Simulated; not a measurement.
# Sn wire along [110], 42 atoms a period, H-terminated: bands by functional and under strain

Wanted: the relaxed geometry and the bands of the Sn wire along [110], 42 atoms a period, H-terminated.

Calculated with an electronic-structure code; DFT PBE, plane waves, PAW; relaxation of a wire's period; PAW set soft_1, in the first sound run; inputs show where later runs differ.

Most raw output is cut from this account.

## 1. The starting structure

The cell holds 62 atoms: 42 Sn and 20 H. Cell: a = 27.108 Å, b = 28.467 Å, c = 4.702 Å, α = 90.0°, β = 90.0°, γ = 90.0°. Vacuum lies along a and b. The structure's axis is c.

## 2. Relaxation of atoms and period

Band widths follow the bond lengths, so the wire is relaxed first. The atoms and the third cell vector are free; the box across stays fixed as vacuum. A Fermi-Dirac smearing is set since the result may be a metal. The pressure printed is a third of the stress's trace over the whole box, vacuum included; only the stress along the axis is relaxed.

The input, input.yaml:

```yaml
crystal:
  lattice:
    - [27.108, 0.0, 0.0]
    - [0.0, 28.467, 0.0]
    - [0.0, 0.0, 4.7022600949]
  atoms:
    - { symbol: Sn, position: [0.162695993, 0.582587531, 0.0] }
    - { symbol: H, position: [0.186752988, 0.715372829, 0.0] }
    - { symbol: Sn, position: [0.224024752, 0.665178955, 0.0] }
    - { symbol: Sn, position: [0.224024752, 0.499996108, 0.0] }
    - { symbol: Sn, position: [0.408011029, 0.582587531, 0.0] }
    - { symbol: Sn, position: [0.408011029, 0.747770378, 0.0] }
    - { symbol: H, position: [0.432068024, 0.880555675, 0.0] }
    - { symbol: Sn, position: [0.469339788, 0.665178955, 0.0] }
[... 50 atom lines left out ...]
    - { symbol: Sn, position: [0.653326065, 0.252221838, 0.0] }
    - { symbol: Sn, position: [0.653326065, 0.417404685, 0.0] }
    - { symbol: H, position: [0.690597829, 0.202027964, 0.0] }
    - { symbol: Sn, position: [0.714654824, 0.334813261, 0.0] }
kpoints:
  mp_grid: { grid: [1, 1, 18] }
scf:
  occupations: { method: fermi_dirac, width: 0.05 }
hamiltonian:
  xc: pbe
  pseudopotentials: { kind: paw, paw: { folder: soft_1 } }
relax:
  cell: { fix: [a, b, alpha, beta, gamma] }
  max_steps: 45
  f_tol: 0.03
```

Command:

```bash
$ dft run input.yaml --threads 16 --pin off --max-ram 61440MiB --backend cuda --events-out ev --progress --plain --runs-dir out --max-vram 78GiB
```

Elapsed: 21 s, on 1 × NVIDIA GB200 with 16 threads of Arm Neoverse V2, shared host; peak memory 2 GiB; 2.2 min of CPU time.

Relaxation path:

```csv
step,energy less that of the first step (eV),largest force component (eV/Å),pressure (GPa),volume (Å³)
1,0.0000,0.1781,-0.23,3628.66
2,0.6037,1.1290,0.29,3654.17
3,-0.1214,0.0580,-0.06,3647.04
4,-0.1252,0.0227,-0.02,3647.22
5,-0.1265,0.0227,-0.02,3647.22
```

Relaxation step 2 was tried and not accepted.

The run keeps the 8 symmetry operations that it works with, so distortions that break them were not tested.

```csv
cell as run,before,after,change
c (Å),4.702,4.726,+0.5 %
```

The atoms that moved most (Å, along periodic axes as changes of fractional coordinates times the final cell, across vacuum about the mean position):

```csv
atom,dx,dy,dz,length
H61,-0.054,0.068,0.000,0.086
H13,-0.054,-0.068,0.000,0.086
H23,0.054,0.068,0.000,0.086
H24,0.054,-0.068,0.000,0.086
H43,-0.068,0.049,0.000,0.084
H52,0.068,0.049,0.000,0.084
H44,-0.068,-0.049,0.000,0.084
H2,0.068,-0.049,0.000,0.084
```

Numbers from this step:

| Property | Result |
| --- | --- |
| energy at zero smearing | -253328.5421 eV |
| cell length along the wire | 4.726 Å |

The cell's length comes to 4.726 Å with spin left out.

## 3. Bands of the perfect wire

This step: DFT PBE, plane waves, PAW; bands of a perfect wire; PAW set soft_1.

At the relaxed period the bands are computed along the axis; those that cross an energy going forward count the channels that a perfect wire would open there.

The input, input.yaml:

```yaml
crystal:
  lattice:
    - [27.108, 0.0, 0.0]
    - [0.0, 28.467, 0.0]
    - [0.0, 0.0, 4.7263182958]
  atoms:
    - { symbol: Sn, position: [0.165231769, 0.582341731, 0.0] }
    - { symbol: H, position: [0.189279025, 0.713668934, 0.0] }
    - { symbol: Sn, position: [0.226203395, 0.663464674, 0.0] }
    - { symbol: Sn, position: [0.225135419, 0.499996108, 0.0] }
    - { symbol: Sn, position: [0.408061189, 0.582497483, 0.0] }
    - { symbol: Sn, position: [0.408471205, 0.747296752, 0.0] }
    - { symbol: H, position: [0.433104624, 0.878224284, 0.0] }
    - { symbol: Sn, position: [0.469486181, 0.664983085, 0.0] }
[... 50 atom lines left out ...]
    - { symbol: Sn, position: [0.651370175, 0.254436185, 0.0] }
    - { symbol: Sn, position: [0.65296238, 0.417450497, 0.0] }
    - { symbol: H, position: [0.68861411, 0.204404249, 0.0] }
    - { symbol: Sn, position: [0.714062372, 0.335216834, 0.0] }
kpoints:
  mp_grid: { grid: [1, 1, 17] }
  band_path: { path: ["Γ", Z], npoints: 90 }
scf:
  occupations: { method: fermi_dirac, width: 0.05 }
hamiltonian:
  xc: pbe
  pseudopotentials: { kind: paw, paw: { folder: soft_1 } }
output:
  dos: { e_range: [-5, 4] }
  write_potential: true
  write_density: true
  volumetric_format: npy
```

Run time: 24 s. Hardware: 1 × NVIDIA GB200 with 16 threads; peak memory 5.3 GiB.

This step gave:

```
energy at zero smearing                 : -253328.5417 eV
band gap on the path through both edges : 0.2768 eV
```

The electronic bands at the labelled points (eV, zero at the Fermi level; v1 is the highest filled band, c1 the lowest empty one):

```csv
point,v4,v3,v2,v1,c1,c2,c3,c4
Γ,-0.51,-0.48,-0.27,-0.14,0.14,0.42,0.44,0.57
halfway,-0.89,-0.86,-0.84,-0.70,0.98,1.06,1.54,1.55
Z,-1.28,-1.28,-1.21,-1.21,0.76,0.76,1.38,1.38
```

The gap is 0.277 eV, with spin left out.

The path shows a direct gap of 0.28 eV (valence top at Γ, conduction bottom at Γ).

## 4. Another level of theory, cutoff 500 eV, k-mesh 1×1×13

This step: DFT r2SCAN, plane waves, PAW; bands of a perfect wire at the PBE geometry; PAW set soft_1.

The atoms stay at the PBE geometry and the functional changes. r2SCAN also reads the kinetic-energy density; it often gives larger moments and wider gaps than PBE, at a higher cost. Against the first PBE run of this kind, the cutoff is 500 eV against 420 and the mesh along the wire has 13 points against 17.

input.yaml: that of step 3 with these lines changed.

```diff
@@ -69,3 +69,3 @@
 kpoints:
-  mp_grid: { grid: [1, 1, 17] }
+  mp_grid: { grid: [1, 1, 13] }
   band_path: { path: ["Γ", Z], npoints: 90 }
@@ -74,8 +74,3 @@
 hamiltonian:
-  xc: pbe
+  xc: r2scan
   pseudopotentials: { kind: paw, paw: { folder: soft_1 } }
-output:
-  dos: { e_range: [-5, 4] }
-  write_potential: true
-  write_density: true
-  volumetric_format: npy
```

Run time: 39 s. Hardware: 1 × NVIDIA GB200 with 16 threads; peak memory 6.2 GiB.

Numbers from this step:

- energy at zero smearing: -253934.8469 eV
- band gap on the path through both edges: 0.5472 eV

Electronic bands along the path, in eV, zero at the Fermi level; v1 is the highest filled band, c1 the lowest empty one:

```csv
point,v4,v3,v2,v1,c1,c2,c3,c4
Γ,-0.67,-0.64,-0.41,-0.28,0.27,0.51,0.52,0.66
halfway,-1.06,-1.03,-1.01,-0.87,1.09,1.18,1.60,1.62
Z,-1.49,-1.49,-1.40,-1.40,0.86,0.86,1.44,1.44
```

The gap is 0.547 eV, against 0.277 eV under PBE at the relaxed period.

## 5. At a strained period, period over the relaxed period 0.97, k-mesh 1×1×14

This step: DFT PBE, plane waves, PAW; relaxation at a fixed period; PAW set soft_1.

The period is set to 0.97 times the relaxed one and the atoms relax within it: strain changes bond lengths and angles, which shifts the bands against each other. Against the first PBE run of this kind, the mesh along the wire has 14 points against 17.

The cell differs from the one that the last finished run ended in (c 4.726 → 4.585 Å).

input.yaml: that of step 4 with these lines changed.

```diff
@@ -4,3 +4,3 @@
     - [0.0, 28.467, 0.0]
-    - [0.0, 0.0, 4.7263182958]
+    - [0.0, 0.0, 4.5845287469]
   atoms:
@@ -69,3 +69,3 @@
 kpoints:
-  mp_grid: { grid: [1, 1, 13] }
+  mp_grid: { grid: [1, 1, 14] }
   band_path: { path: ["Γ", Z], npoints: 90 }
@@ -74,3 +74,8 @@
 hamiltonian:
-  xc: r2scan
+  xc: pbe
   pseudopotentials: { kind: paw, paw: { folder: soft_1 } }
+relax:
+  max_steps: 40
+  f_tol: 0.02
+output:
+  stress: true
```

It took 29 s on 1 × NVIDIA GB200 with 16 threads; peak memory 2.4 GiB; 2.7 min of CPU time.

The steps of the relaxation:

```csv
step,energy less that of the first step (eV),largest force component (eV/Å)
1,0.0000,0.4406
2,0.1819,0.8284
3,-0.1618,0.0985
4,-0.1717,0.0192
5,-0.1717,0.0192
```

Relaxation step 2 was tried and not accepted.

The run keeps the 8 symmetry operations that it works with, so distortions that break them were not tested.

The atoms that moved most (Å):

```csv
atom,dx,dy,dz,length
H48,-0.090,-0.004,-0.046,0.101
H19,-0.090,-0.004,0.046,0.101
H47,-0.090,0.004,-0.046,0.101
H18,-0.090,0.004,0.046,0.101
H17,0.090,-0.004,-0.046,0.101
H50,0.090,-0.004,0.046,0.101
H49,0.090,0.004,0.046,0.101
H16,0.090,0.004,-0.046,0.101
```

This step gave:

```
energy at zero smearing                 : -253328.2599 eV
band gap on the path through both edges : 0.1945 eV
```

The electronic bands at the labelled points (eV, zero at the Fermi level; v1 is the highest filled band, c1 the lowest empty one):

```csv
point,v4,v3,v2,v1,c1,c2,c3,c4
Γ,-0.61,-0.44,-0.22,-0.10,0.09,0.45,0.45,0.59
halfway,-1.08,-1.08,-1.04,-0.89,0.79,0.89,1.34,1.36
Z,-1.48,-1.48,-1.39,-1.39,0.54,0.54,1.18,1.18
```

The gap is 0.194 eV, against 0.277 eV under PBE at the relaxed period.

## 6. At a strained period, period over the relaxed period 1.03, k-mesh 1×1×13

The period is set to 1.03 times the relaxed one and the atoms relax within it: strain changes bond lengths and angles, which shifts the bands against each other. Against the first PBE run of this kind, the mesh along the wire has 13 points against 17.

The cell differs from the one that the last finished run ended in (c 4.585 → 4.868 Å).

input.yaml: that of step 5 with these lines changed.

```diff
@@ -4,3 +4,3 @@
     - [0.0, 28.467, 0.0]
-    - [0.0, 0.0, 4.5845287469]
+    - [0.0, 0.0, 4.8681078446]
   atoms:
@@ -69,3 +69,3 @@
 kpoints:
-  mp_grid: { grid: [1, 1, 14] }
+  mp_grid: { grid: [1, 1, 13] }
   band_path: { path: ["Γ", Z], npoints: 90 }
```

Wall time 29 s (1 × NVIDIA GB200 with 16 threads); peak memory 2.6 GiB.

Relaxation path:

```csv
step,energy less that of the first step (eV),largest force component (eV/Å)
1,0.0000,0.3620
2,0.2398,1.0471
3,-0.1432,0.0343
4,-0.1462,0.0230
5,-0.1468,0.0015
```

Relaxation step 2 was tried and not accepted.

The run keeps the 8 symmetry operations that it works with, so distortions that break them were not tested.

The atoms that moved most (Å):

```csv
atom,dx,dy,dz,length
H16,-0.114,0.003,0.038,0.120
H49,-0.114,0.003,-0.038,0.120
H50,-0.114,-0.003,-0.038,0.120
H17,-0.114,-0.003,0.038,0.120
H18,0.114,0.003,-0.038,0.120
H47,0.114,0.003,0.038,0.120
H48,0.114,-0.003,0.038,0.120
H19,0.114,-0.003,-0.038,0.120
```

This step gave:

```yaml
energy_at_zero_smearing: -253328.2831 eV
band_gap_on_the_path_through_both_edges: 0.3103 eV
```

Electronic bands along the path, in eV, zero at the Fermi level; v1 is the highest filled band, c1 the lowest empty one:

```csv
point,v4,v3,v2,v1,c1,c2,c3,c4
Γ,-0.50,-0.32,-0.29,-0.17,0.14,0.36,0.38,0.52
halfway,-0.72,-0.66,-0.65,-0.55,1.16,1.22,1.72,1.72
Z,-1.07,-1.07,-1.05,-1.05,0.97,0.97,1.57,1.57
```

The gap is 0.310 eV, against 0.277 eV under PBE at the relaxed period.

## 7. What came out

```
cell length, PBE           : 4.726 Å
gap, PBE                   : 0.277 eV
gap, r2SCAN                : 0.547 eV
gap, period scaled by 0.97 : 0.194 eV
gap, period scaled by 1.03 : 0.310 eV
```

Under PBE the cell's length is 4.73 Å, and a gap of 0.28 eV makes it a semiconductor. At the relaxed period the wire is gapped under every functional, from 0.28 eV (PBE) to 0.55 eV (r2SCAN). Weak screening in one dimension makes quasiparticle gaps larger than the semilocal gaps, as a rule. Strain matters: under PBE the gap goes from 0.28 eV to 0.194 eV at 0.97 times the period and 0.310 eV at 1.03 times the period. Where the gap is under about 0.35 eV, the smearing of 0.05 eV partly fills the band edges in the SCF.

[Logs are printed without paths, hosts, clocks, repeated set-up lines and the standing remarks that a program may print on its own settings, such as how far it seeks lower states.]

[Hosts, paths, dates, database ids (printed as entryN), source tags and the programs' standing remarks are cut or masked in the printed files.]
